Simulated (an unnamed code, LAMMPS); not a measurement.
# How settings change the result for amorphous Si (128 atoms), part 3 of 3

One fixed geometry of amorphous Si (128 atoms) is solved on a ladder of settings. A setting counts as converged where the r.m.s. difference of forces stays under 1 % of the r.m.s. force.

unnamed code; Kohn-Sham DFT, PBE, PAW (set soft_2), plane waves.

The cell: 128 Si. The quench rate of 50 K/ps is orders of magnitude faster than experiment. The network of bonds at the start is that of the classical potential that made the cell. The Brillouin zone is sampled at Γ only, in a cell whose shortest periodic width is 14 Å.

So far. Step 8 (Functional PBEsol): Forces differ from the reference by 21 meV/Å r.m.s., 3.9 % of their size; the pressure by -1.9 GPa. Step 9 (Changed: basis.xc_grid = 1): Forces differ from the reference by 0.66 meV/Å r.m.s., 0.12 % of their size, well within a tolerance of 1 %.

## 11. The reference in detail (continued)

Valence density in the ac plane at fractional y = 0.389, with atoms of Si within 0.2 Å of it. It is the smooth field of the valence electrons, not physical close to the nuclei.

Ten even steps from '0' (0.01 e/Å³) to '9' (0.51 e/Å³), each cell a mean:
```
124565432357753100000000001246764210000
112333222368974200000000001369876421000
122222233567654210000000001246667643221
333345557886433221100000000123456776554
533467524874222222110000000001124663367
322246545752112343211000001111113563356
111123689852123466421001123432112456543
111112479875445677631001257875321222211
344444674247777413542001356776321111112
665687775467766657742112357653210001124
763476556887544578642223576531100011235
677653234787644567765566667521000012345
677532235765677774258998568642100012345
767643346876676774357766677643211111246
324753334554433345543222234444321111246
866542111111100111110000011356653212358
864211111111000000000000001367666555679
642101123333222110000000002464248998557
531001235666665431100000113578667787335
421111124567788642111223445666433345666
221222112344555322123467887653210012333
123444211122322111123578886532100000011
125787532222211000012344433221100000000
125788643334431000000111111122221000000
```
Columns run along a (13.7 Å), rows up along c (13.7 Å). Atoms in or near the plane, at fractional coordinates: Si at (0.78, 0.27), Si at (0.24, 0.62), Si at (0.91, 0.79), Si at (0.46, 0.45), Si at (0.42, 0.63), Si at (0.94, 0.23), Si at (0.03, 0.39), Si at (0.19, 0.79).

Electrostatic potential energy in the ac plane at fractional y = 0.389, with atoms of Si within 0.2 Å of it. With pseudopotentials it is smooth inside the atoms' cores, unlike the true potential.

Ten even steps from '0' (-46 eV) to '9' (10 eV), each cell a mean:
```
998766899988899999999999999998778999999
999989999987678999999999999985336899999
999999999886568999999999999986336899999
999998655788889999999999999998888876678
999985100379999999999999999999999720027
999986200489999999999999999999999720027
999998767889999888999999999999999976679
999999986568997434789999986568999999999
987889840004884000379999873247999999999
621268851015886312689999987678999999998
510058987678999888899998888999999999998
865689999866789976568985336899999999999
888899998520378840015874115899999999999
434789998632478840015887567899999999987
000489999887899987678999999999999999984
323689999999999999999999999998889999986
888999999999999999999999999863126898777
799999999999999999999999999850004774113
689999999888889999999999999875347872001
899999999987678999999999988888899987556
999999999998889999998888875689999999999
999999999999999999998778877789999999999
998877899999999999999889999999999999999
997545799988999999999999999999999999999
```
Columns run along a (13.7 Å; values clipped at the 3rd and 97th percentile), rows up along c (13.7 Å). Atoms in or near the plane, at fractional coordinates: Si at (0.78, 0.27), Si at (0.24, 0.62), Si at (0.91, 0.79), Si at (0.46, 0.45), Si at (0.42, 0.63), Si at (0.94, 0.23), Si at (0.03, 0.39), Si at (0.19, 0.79).

Löwdin charges run from -0.05 to +0.13 e, about a mean that is the spilled charge alone. Within 0.4 eV of the Fermi level the largest share is Si p (81 % of the projected weight).

## 12. Local order

These statistics describe the geometry on which the runs were made.

Density 2.32 g/cm³, 20.11 Å³ an atom.

Pair distribution function in bins of 0.2 Å:

| r (Å) | total |
| --- | --- |
| 2.20 | 0.34 |
| 2.40 | 4.48 |
| 2.60 | 0.93 |
| 2.80 | 0.02 |
| 3.00 | 0.36 |
| 3.20 | 0.53 |
| 3.40 | 0.83 |
| 3.60 | 1.18 |
| 3.80 | 1.64 |
| 4.00 | 1.75 |
| 4.20 | 1.15 |
| 4.40 | 0.74 |
| 4.60 | 0.83 |
| 4.80 | 0.90 |
| 5.00 | 0.79 |
| 5.20 | 0.85 |
| 5.40 | 0.93 |
| 5.60 | 1.07 |
| 5.80 | 1.07 |
| 6.00 | 1.03 |
| 6.20 | 1.10 |
| 6.40 | 1.01 |
| 6.60 | 0.99 |
| 6.80 | 0.92 |

Bonds by pair of elements; cutoffs follow the first minimum of g(r), held within bounds set by covalent radii, and pairs that aren't listed don't count as bonded:

| pair A-B | cutoff (Å) | bonds | mean length (Å) | spread (Å) | shortest (Å) | B about A | A about B |
| --- | --- | --- | --- | --- | --- | --- | --- |
| Si-Si | 2.77 | 269 | 2.42 | 0.076 | 2.23 | 4.20 | 4.20 |

How many atoms have how many bonded neighbours:

| element | mean | 3 | 4 | 5 |
| --- | --- | --- | --- | --- |
| Si | 4.20 | 1 | 100 | 27 |

Rings of the network by King's shortest-path rule, up to 12 atoms, one path for each pair of neighbours; H, halogens, alkali and alkaline-earth atoms are left out, and the last column divides by all other atoms, bonded or not:

| ring size (atoms) | rings | per network atom |
| --- | --- | --- |
| 3 | 8 | 0.062 |
| 4 | 17 | 0.133 |
| 5 | 79 | 0.617 |
| 6 | 117 | 0.914 |
| 7 | 59 | 0.461 |
| 8 | 17 | 0.133 |

The first maximum of g(r) stands at about 2.4 Å. By these cutoffs 78 % of Si atoms have 4 bonded neighbours. Rings of 6 atoms are the most common (39 % of those counted); sizes run from 3 to 8.

Local excerpt of 10 atoms (numbers count through the whole input) about Si5, picked at random; x, y, z are measured from there.

| atom | x | y | z | distance (Å) | bonds | Löwdin charge (e) | Fx | Fy | Fz (eV/Å) |
| --- | --- | --- | --- | --- | --- | --- | --- | --- | --- |
| Si5 | 0.00 | 0.00 | 0.00 | 0.00 | 5 | 0.06 | -0.21 | -0.02 | -0.62 |
| Si38 | -0.75 | -0.66 | 2.18 | 2.40 | 4 | 0.08 | -0.33 | 0.55 | -0.13 |
| Si79 | 1.52 | 1.78 | -0.70 | 2.44 | 4 | 0.02 | -1.03 | 0.42 | -0.38 |
| Si63 | -0.90 | -1.26 | -1.90 | 2.45 | 4 | 0.08 | 0.53 | -0.35 | 0.31 |
| Si48 | 1.46 | -2.04 | -0.12 | 2.51 | 4 | 0.07 | 0.08 | -0.85 | -0.02 |
| Si97 | -2.46 | 0.74 | -0.28 | 2.58 | 4 | 0.05 | 0.07 | 0.47 | 0.09 |
| Si34 | -1.08 | 1.61 | 3.06 | 3.62 | 4 | 0.04 | -0.72 | -0.65 | 0.44 |
| Si22 | -0.44 | -3.48 | -0.96 | 3.63 | 5 | -0.01 | -0.06 | -0.49 | 0.04 |
| Si8 | -2.83 | -1.91 | 1.66 | 3.80 | 4 | 0.05 | 0.38 | 0.17 | 0.93 |
| Si99 | -2.74 | 2.28 | 1.52 | 3.88 | 4 | 0.01 | -0.03 | 0.78 | 0.01 |

The column of bonds counts only the pairs Si-Si within 2.77 Å; other neighbours, such as metal atoms beside each other in a compound, aren't counted, and periodic images can show an atom twice.

## 13. Summary of results

```yaml
free_energy_per_atom: -635.4125 eV/atom
pressure: -0.3222 GPa
r_m_s_force_component: 0.5391 eV/Å
wall_time_of_the_5_dft_runs: 5.1 min
```

What this shows: No finished run tests a higher cutoff or a denser k-mesh on its own, so convergence there is open, and in a cell without a clear gap sampling can be the largest error. Of the numerical variants, basis.xc_grid = 1 (0.12 %) stays within 1 % of the reference. Among the changes of functional, dispersion, potentials or spin set against this reference, functional r2SCAN (500 eV) moves the forces most, by 93 meV/Å r.m.s. (17 %).

Counting bands leaves a spacing of only 0.063 eV (at Γ alone), which the smearing bridges: 2 levels are partly filled by over 2 %, so a gap, if any, is small at this level. With the cutoffs above, 78 % of Si atoms have 4 bonded neighbours.

**Limits.** The force components of 0.54 eV/Å r.m.s. reflect the temperature of the frame as well as the gap between the generating potential and DFT. The pressure of a single frame lacks the kinetic term.

Against the measurements quoted at the start:

| quantity | measured | this cell | difference | method of the measurement |
| --- | --- | --- | --- | --- |
| number of Si about Si | 3.9 | 4.20 | +7.8 % | X-ray diffraction |

The cell differs from the measured neighbour counts by up to 7.8 %. The network comes from the model that made the cell; DFT did not move the atoms, so distances and counts test that model. Our coordination numbers hang on a cutoff, and experiments count neighbours in their own ways.

Measured cost of this study's runs, whether or not they are used above (Si, 128 atoms), on shared hosts:

| program | run | level | k-mesh | cutoff | hardware | runs | wall time |
| --- | --- | --- | --- | --- | --- | --- | --- |
| unnamed code | SCF and DOS | PBE | 1×1×1 | 420 eV | 4 threads of Arm Neoverse V1 | 2 | 44 to 48 s each |
| unnamed code | SCF and DOS | r2SCAN | 1×1×1 | 500 eV | 4 threads of Arm Neoverse V1 | 1 | 2.1 min |
| unnamed code | SCF and DOS | LDA | 1×1×1 | 420 eV | 4 threads of Arm Neoverse V1 | 1 | 43 s |
| unnamed code | SCF and DOS | PBEsol | 1×1×1 | 420 eV | 4 threads of Arm Neoverse V1 | 1 | 44 s |

[Logs are printed without paths, hosts, clocks, repeated set-up lines and the standing remarks that a program may print on its own settings, such as how far it seeks lower states.]

[Hosts, paths, dates, database ids (printed as entryN), source tags and the programs' standing remarks are cut or masked in the printed files.]
